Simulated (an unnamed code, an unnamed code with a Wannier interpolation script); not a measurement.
# Settings in Wannier-interpolated G0W0: ZrS2 (1T monolayer)

Wanted: errors and cost of interpolated bands of ZrS2 (1T monolayer) under coarser or faulty settings.

Main program and level: unnamed code; maximally localised Wannier functions, LDA, plane waves, PAW.

### Step 1. The starting structure

The cell holds 3 atoms: 1 Zr and 2 S. Cell: a = 3.611 Å, b = 3.611 Å, c = 28.900 Å, α = 90.0°, β = 90.0°, γ = 120.0°. Vacuum lies along c.

The structure was relaxed with LDA. The structure was generated from a model, not taken from a measurement. The runs that relaxed it are not among those shown. The default PAW set here is soft_2. Its files were made with PBE. The Coulomb interaction is cut off across the vacuum.

### Step 2. Wannier model on 24×24×1

Localised functions give a small Hamiltonian that interpolates between mesh points at no cost.

File input.yaml:

```yaml
crystal:
  lattice:
    - [3.6112104441, 0.0, 0.0]
    - [-1.805605222, 3.127399983, 0.0]
    - [0.0, 0.0, 28.9]
  atoms:
    - { symbol: Zr, position: [0.0, 0.0, 0.5] }
    - { symbol: S, position: [0.3333333333, 0.6666666667, 0.5497265268] }
    - { symbol: S, position: [0.6666666667, 0.3333333333, 0.4502734732] }
  periodic: [true, true, false]
kpoints:
  mp_grid: { grid: [12, 12, 1] }
hamiltonian:
  xc: lda
scf:
  occupations: { method: fixed }
  n_extra_bands: 160
output:
  wannier:
    kmesh: [24, 24, 1]
    projections: [{ species: S, l: p, shell: 3 }, { species: Zr, l: d, shell: 4 }]
    minimise: true
    write_hr: true
    seedname: w
    conv_tol: 1.0e-07
    max_iter: 4000
    disentanglement:
      window: [-11.17, 0.98]
      frozen_window: [-11.17, -2.52]
      conv_tol: 1.0e-08
```

Launch:

```console
$ dft run input.yaml --threads 12 --pin off --max-ram 27648MiB --backend cpu --events-out ev --progress --plain --runs-dir out
```

Numbers of over 12 decimals in the logs are rounded to 6 here.

Output:

```text
scf.n_extra_bands = 160 over 12 filled bands (N_el = 24.0): the run solves 172 bands
Engine: dft, x86_64-unknown-linux-gnu
Pseudopotentials: kind: paw
Pseudopotential: Zr, paw, valence charge 12, recommended cutoff 420 eV (normal), Zr.paw
Pseudopotential: S, paw, valence charge 6, recommended cutoff 420 eV (normal), S.paw
Functional definition: SPW92
  exchange = slater_x
  correlation = pw_c
Crystal: 3 atoms, lattice volume = 326.388 Å³
Basis set: ecut = 420 eV, 6301 PW (Γ)
Bands: 172, of which v1, the nominal top of the filled ones, is band 12 counted from 1 (11 counted from 0)
Symmetry: 12 space group operations
Space group: P-3m1 (ITA 164), of the structure as read, at distance tolerance 6.9e-5 Å
k-points: 19 of 144
Non-local potential: Zr, projectors of the file, l = 0: 3, l = 1: 2, l = 2: 2, l = 3: 2
Non-local potential: S, projectors of the file, l = 0: 2, l = 1: 2, l = 2: 2
PAW form: soft (Blöchl's): semilocal exchange-correlation on the pseudo side does not see the compensation charge
PAW frozen core: Zr, regenerated for the run's functional, and the local potential with it (the file was generated under x = pbe(κ = 0.804, μ = 0.219515), c = pbe(β = 0.066725))
PAW frozen core: S, regenerated for the run's functional, and the local potential with it (the file was generated under x = pbe(κ = 0.804, μ = 0.219515), c = pbe(β = 0.066725))
PAW one-centre angular grid: Zr, 590 points (default); XC on 64 Gauss nodes
PAW one-centre angular grid: S, 110 points (default); XC on 64 Gauss nodes
Initial density: superposition of atomic densities (neutral atoms: chi_scale 0, normalization atom), corrected by the library's trained network
Initial wavefunctions: pseudopotential atomic-orbital guess
Functional: x = slater, c = lda
SCF iter   1: F=—  HF=-5821.136583 eV  |F-HF|=—  |Δ(HF+E_count)|=         —  Δρ=3.03e-3  dr2=4.24e-2  ethr=1.77e-3  ⟨swp⟩=5.0  Hψ=11844  notcnv=0  defer=2997
preconditioner: auto → none  [insulator: Δε(μ)=0.897 eV  Ē_g=30.661 eV  n_scr=16 (ndim 8)  ℏωp=8.2 eV  f_vac=0.767  ε∞_Penn≈1.1]
SCF iter   2: F=—  HF=-5821.137139 eV  |F-HF|=—  |Δ(HF+E_count)|=   5.56e-4  Δρ=2.27e-3  dr2=4.64e-2  ethr=1.77e-4  ⟨swp⟩=2.0  Hψ=3807  notcnv=0  defer=3000
SCF iter   3: F=—  HF=-5821.128478 eV  |F-HF|=—  |Δ(HF+E_count)|=   8.66e-3  Δρ=9.66e-4  dr2=4.40e-3  ethr=1.77e-4  ⟨swp⟩=2.8  Hψ=522  notcnv=0  defer=3000
SCF iter   4: F=—  HF=-5821.127969 eV  |F-HF|=—  |Δ(HF+E_count)|=   5.09e-4  Δρ=3.17e-4  dr2=2.78e-4  ethr=1.83e-5  ⟨swp⟩=3.0  Hψ=558  notcnv=0  defer=3001
SCF iter   5: F=—  HF=-5821.128014 eV  |F-HF|=—  |Δ(HF+E_count)|=   4.51e-5  Δρ=6.13e-5  dr2=9.38e-6  ethr=1.16e-6  ⟨swp⟩=3.4  Hψ=599  notcnv=0  defer=3002
SCF iter   6: F=—  HF=-5821.128003 eV  |F-HF|=—  |Δ(HF+E_count)|=   1.06e-5  Δρ=1.76e-5  dr2=7.61e-7  ethr=3.91e-8  ⟨swp⟩=2.3  Hψ=3413  notcnv=0  defer=2987
SCF iter   7: F=-5821.128003 eV  HF=-5821.128003 eV  |F-HF|=1.45e-8  |Δ(HF+E_count)|=   1.76e-7  Δρ=5.94e-6  dr2=7.90e-8  ethr=4.17e-10  ⟨swp⟩=29.5  Hψ=54426  notcnv=0
SCF 1 converged in 7 iterations: F = -5821.128003 eV  dr2 = 7.90e-8
[...]
NSCF: frozen V_eff on 64 k-points
the Wannier pass solved 64 of the 576 points of its mesh, and has the states at the others by symmetry: states obtained by the crystal's operations at points that were solved too leave a residual of 6.47e-13 eV (read by the count's bands and the next), within 1.11e-5 eV
SCF converged after 7 iterations
Free energy (F): -5821.128003 eV
Harris-Foulkes:  -5821.128003 eV  (|F-HF|=1.45e-8)
Internal energy: -5821.128003 eV  (E = F + TS)
E sigma→0 (E₀):  -5821.128003 eV
Fermi energy:    -6.508008 eV
--- Per-component energies (eV) ---
  E_band       = -487.941770
  E_kinetic    = 549.510283
  E_local      = -28189.404729  (includes V_loc(G=0)·N_el)
  E_nonlocal   = 140.947389
  E_hartree    = 13736.084880
  E_xc         = -354.110730
  E_vxc        = -367.471511  (∫ρ·V_xc dr)
  E_paw        = -3986.166932  (= ΣΔE_a)
  E_vpaw       = -93.694653  (= ΣTr[D̂ρ^β])
  E_aug_tail   = 0.000024  (compensation charges beyond the density's cutoff)
  E_ewald      = 12281.335016
  E_core_change = 0.676796  (= ΣΔE_core)
  E_smearing   = -0.000000  (= −TS)
  E_closure    = -0.000000  (closes the sum)
  Σ components = -5821.128003   (vs F -5821.128003, Δ=0.00e0)
--- Band table (eV; the first three rows and the last of 19) ---
  k-point 0: bands = [... 8 lower, -9.2776, -7.4884, -6.5080, -6.5080, -4.9407, -4.9407, -3.9772, -1.1396 (-1.1396°), ... 156 higher]
  k-point 1: bands = [... 8 lower, -9.2300, -7.2951, -7.0225, -6.7397, -4.8578, -4.6607, -3.8689, -1.5693 (-1.5693°), ... 156 higher]
  k-point 2: bands = [... 8 lower, -9.1139, -8.0160, -7.1370, -7.0065, -4.9285, -4.1365, -3.5921, -1.9959, ... 156 higher]
  k-point 18: bands = [... 8 lower, -9.7842, -8.4268, -8.4268, -8.1620, -4.1697, -3.3434, -3.3434, -1.0835, ... 156 higher]
  ° read free of the cell's end (the report's vacuum.weakly_bound_levels)
  °? not known for the slab's own: over its row's bound_up_to_ev there, or no deeper under its free states than its continued_xc_part_ev in size
Wannier search: line search 1 of at most 4000: gauge-dependent spread (as the search counts it) 1.1007687 Å², largest recent change 3.7e-1 Å² and fall left 4.8e-5 Å² against conv_tol 1.0e-7 Å², 0 stops escaped
```

It took 45 s on 12 threads of Intel Xeon 6975P-C (Granite Rapids), shared host; peak memory 11 GiB; 7.7 min of CPU time.

Reading the cycles: dr2 is the Hartree energy of the density residual (eV), the measure of convergence; HF is the Harris–Foulkes estimate of the energy, which meets the free energy F at convergence.

Numbers from this step:

| Property | Result |
| --- | --- |
| gauge-invariant spread | 24.88 Å² |
| diagonal spread | 0.004620 Å² |
| off-diagonal spread | 1.088 Å² |
| total spread | 25.97 Å² |
| least projectability | 0.3443 |
| localisation steps | 28 |
| disentanglement steps | 143 |
| r.m.s. interpolation error | 1.61e-5 eV |
| r.m.s. error near the gap | 1.65e-5 eV |

Near the gap the model misses directly solved bands by 0.0 meV r.m.s. and by 0 meV at most in the window tested. This tests the starting bands, not the corrections carried with them.

### Step 3. Wannier model on 12×12×1

Changes to input.yaml since step 2:

```diff
@@ -19,3 +19,3 @@
   wannier:
-    kmesh: [24, 24, 1]
+    kmesh: [12, 12, 1]
     projections: [{ species: S, l: p, shell: 3 }, { species: Zr, l: d, shell: 4 }]
```

Output:

```text
[...]
Crystal: 3 atoms, lattice volume = 326.388 Å³
Basis set: ecut = 420 eV, 6301 PW (Γ)
Bands: 172, of which v1, the nominal top of the filled ones, is band 12 counted from 1 (11 counted from 0)
Symmetry: 12 space group operations
[...]
k-points: 19 of 144
[...]
SCF iter   1: F=—  HF=-5821.136583 eV  |F-HF|=—  |Δ(HF+E_count)|=         —  Δρ=3.03e-3  dr2=4.24e-2  ethr=1.77e-3  ⟨swp⟩=5.0  Hψ=11844  notcnv=0  defer=2997
[...]
SCF iter   7: F=-5821.128003 eV  HF=-5821.128003 eV  |F-HF|=1.45e-8  |Δ(HF+E_count)|=   1.76e-7  Δρ=5.94e-6  dr2=7.90e-8  ethr=4.17e-10  ⟨swp⟩=29.5  Hψ=54426  notcnv=0
SCF 1 converged in 7 iterations: F = -5821.128003 eV  dr2 = 7.90e-8
[...]
NSCF: frozen V_eff on 22 k-points
[...]
SCF converged after 7 iterations
Free energy (F): -5821.128003 eV
[...]
Internal energy: -5821.128003 eV  (E = F + TS)
E sigma→0 (E₀):  -5821.128003 eV
Fermi energy:    -6.508008 eV
[...]
--- Band table (eV; the first three rows and the last of 19) ---
  k-point 0: bands = [... 8 lower, -9.2776, -7.4884, -6.5080, -6.5080, -4.9407, -4.9407, -3.9772, -1.1396 (-1.1396°), ... 156 higher]
  k-point 1: bands = [... 8 lower, -9.2300, -7.2951, -7.0225, -6.7397, -4.8578, -4.6607, -3.8689, -1.5693 (-1.5693°), ... 156 higher]
  k-point 2: bands = [... 8 lower, -9.1139, -8.0160, -7.1370, -7.0065, -4.9285, -4.1365, -3.5921, -1.9959, ... 156 higher]
  k-point 18: bands = [... 8 lower, -9.7842, -8.4268, -8.4268, -8.1620, -4.1697, -3.3434, -3.3434, -1.0835, ... 156 higher]
  ° read free of the cell's end (the report's vacuum.weakly_bound_levels)
[...]
```

Wall time 19 s (12 threads); peak memory 3.3 GiB.

Numbers from this step:

```
gauge-invariant spread     : 24.07 Å²
diagonal spread            : 0.004390 Å²
off-diagonal spread        : 1.157 Å²
total spread               : 25.24 Å²
least projectability       : 0.3708
localisation steps         : 23
disentanglement steps      : 58
r.m.s. interpolation error : 2.43e-4 eV
r.m.s. error near the gap  : 2.47e-4 eV
```

Near the gap the model misses directly solved bands by 0.2 meV r.m.s. and by 1 meV at most in the window tested. This tests the starting bands, not the corrections carried with them.

Frozen up to 3.99 eV; above it the model need not follow the bands. Electronic bands along the path, in eV, zero at the valence-band top; v1 is the highest filled band, c1 the lowest empty one:

```
  point     v4     v3     v2     v1    c1    c2    c3    c4
      Γ  -2.77  -0.98   0.00   0.00  1.57  1.57  2.53  5.37
halfway  -2.50  -2.44  -0.92  -0.51  1.37  2.84  3.22  4.62
      M  -2.55  -2.42  -1.24  -0.96  0.99  3.44  3.78  5.78
halfway  -2.37  -2.22  -1.88  -1.30  1.73  3.35  3.44  5.16
      K  -3.28  -1.92  -1.92  -1.65  2.34  3.16  3.16  5.42
halfway  -2.86  -2.06  -1.65  -0.53  2.01  2.31  3.57  4.63
      Γ  -2.77  -0.98   0.00   0.00  1.57  1.57  2.53  5.37
```

The same for Kohn-Sham, solved directly:

```
point     v4     v3     v2     v1    c1    c2    c3    c4
    Γ  -2.77  -0.98   0.00   0.00  1.57  1.57  2.53  5.37
    M  -2.55  -2.42  -1.24  -0.96  0.99  3.44  3.78  5.78
    K  -3.28  -1.92  -1.92  -1.65  2.34  3.16  3.16  5.42
    Γ  -2.77  -0.98   0.00   0.00  1.57  1.57  2.53  5.37
```

### Step 4. A faulty Wannier input

Changes to input.yaml since step 3:

```diff
@@ -20,3 +20,3 @@
     kmesh: [12, 12, 1]
-    projections: [{ species: S, l: p, shell: 3 }, { species: Zr, l: d, shell: 4 }]
+    projections: [{ species: Zr, l: d, shell: 4 }]
     minimise: true
```

Output:

```text
scf.n_extra_bands = 160 over 12 filled bands (N_el = 24.0): the run solves 172 bands
Engine: dft, x86_64-unknown-linux-gnu
Pseudopotentials: kind: paw
Pseudopotential: Zr, paw, valence charge 12, recommended cutoff 420 eV (normal), Zr.paw
Pseudopotential: S, paw, valence charge 6, recommended cutoff 420 eV (normal), S.paw
Functional definition: SPW92
  exchange = slater_x
  correlation = pw_c
Crystal: 3 atoms, lattice volume = 326.388 Å³
Basis set: ecut = 420 eV, 6301 PW (Γ)
Bands: 172, of which v1, the nominal top of the filled ones, is band 12 counted from 1 (11 counted from 0)
Symmetry: 12 space group operations
Space group: P-3m1 (ITA 164), of the structure as read, at distance tolerance 6.9e-5 Å
k-points: 19 of 144
Non-local potential: Zr, projectors of the file, l = 0: 3, l = 1: 2, l = 2: 2, l = 3: 2
Non-local potential: S, projectors of the file, l = 0: 2, l = 1: 2, l = 2: 2
PAW form: soft (Blöchl's): semilocal exchange-correlation on the pseudo side does not see the compensation charge
PAW frozen core: Zr, regenerated for the run's functional, and the local potential with it (the file was generated under x = pbe(κ = 0.804, μ = 0.219515), c = pbe(β = 0.066725))
PAW frozen core: S, regenerated for the run's functional, and the local potential with it (the file was generated under x = pbe(κ = 0.804, μ = 0.219515), c = pbe(β = 0.066725))
PAW one-centre angular grid: Zr, 590 points (default); XC on 64 Gauss nodes
PAW one-centre angular grid: S, 110 points (default); XC on 64 Gauss nodes
Initial density: superposition of atomic densities (neutral atoms: chi_scale 0, normalization atom), corrected by the library's trained network
[...]
Free energy (F): -5821.128003 eV
Harris-Foulkes:  -5821.128003 eV  (|F-HF|=1.45e-8)
Internal energy: -5821.128003 eV  (E = F + TS)
E sigma→0 (E₀):  -5821.128003 eV
Fermi energy:    -6.508008 eV
--- Per-component energies (eV) ---
  E_band       = -487.941770
  E_kinetic    = 549.510283
  E_local      = -28189.404729  (includes V_loc(G=0)·N_el)
  E_nonlocal   = 140.947389
  E_hartree    = 13736.084880
  E_xc         = -354.110730
  E_vxc        = -367.471511  (∫ρ·V_xc dr)
  E_paw        = -3986.166932  (= ΣΔE_a)
  E_vpaw       = -93.694653  (= ΣTr[D̂ρ^β])
  E_aug_tail   = 0.000024  (compensation charges beyond the density's cutoff)
  E_ewald      = 12281.335016
  E_core_change = 0.676796  (= ΣΔE_core)
  E_smearing   = -0.000000  (= −TS)
  E_closure    = -0.000000  (closes the sum)
  Σ components = -5821.128003   (vs F -5821.128003, Δ=0.00e0)
--- Band table (eV; the first three rows and the last of 19) ---
  k-point 0: bands = [... 8 lower, -9.2776, -7.4884, -6.5080, -6.5080, -4.9407, -4.9407, -3.9772, -1.1396 (-1.1396°), ... 156 higher]
  k-point 1: bands = [... 8 lower, -9.2300, -7.2951, -7.0225, -6.7397, -4.8578, -4.6607, -3.8689, -1.5693 (-1.5693°), ... 156 higher]
  k-point 2: bands = [... 8 lower, -9.1139, -8.0160, -7.1370, -7.0065, -4.9285, -4.1365, -3.5921, -1.9959, ... 156 higher]
  k-point 18: bands = [... 8 lower, -9.7842, -8.4268, -8.4268, -8.1620, -4.1697, -3.3434, -3.3434, -1.0835, ... 156 higher]
  ° read free of the cell's end (the report's vacuum.weakly_bound_levels)
  °? not known for the slab's own: over its row's bound_up_to_ev there, or no deeper under its free states than its continued_xc_part_ev in size
WARN: one of the run's output files is refused, and neither it nor the files that depend on it are written in full: <dir> frozen window holds 9 > num_wann = 5 bands at ik = 0 (ik counts from 0, the k-points of the .win, .mmn and .eig files from 1)
Error: <dir> frozen window holds 9 > num_wann = 5 bands at ik = 0 (ik counts from 0, the k-points of the .win, .mmn and .eig files from 1)
[key lines of the parts left out:]
SCF converged after 7 iterations
```

Elapsed: 20 s, on 12 threads; peak memory 3.3 GiB.

The run ended with an error after its SCF cycle had converged; no result of it is taken.

The program's message: “Error: <dir> frozen window holds 9 > num_wann = 5 bands at ik = 0 (ik counts from 0, the k-points of the .win, .mmn and .eig files from 1)”

The fault put into this input: trial orbitals that do not span the target bands.

(Part 1 of 2 ends here.)

[Paths, hosts, dates, memory and timing lines, banners, echoed tables and standing remarks are left out of the program output.]

[Logs are printed without paths, hosts, clocks, repeated set-up lines and the standing remarks that a program may print on its own settings, such as how far it seeks lower states.]

[Runs of the session that timed out or met a known fault of the program may be left out.]

[Hosts, paths, dates, database ids (printed as entryN), source tags and the programs' standing remarks are cut or masked in the printed files.]
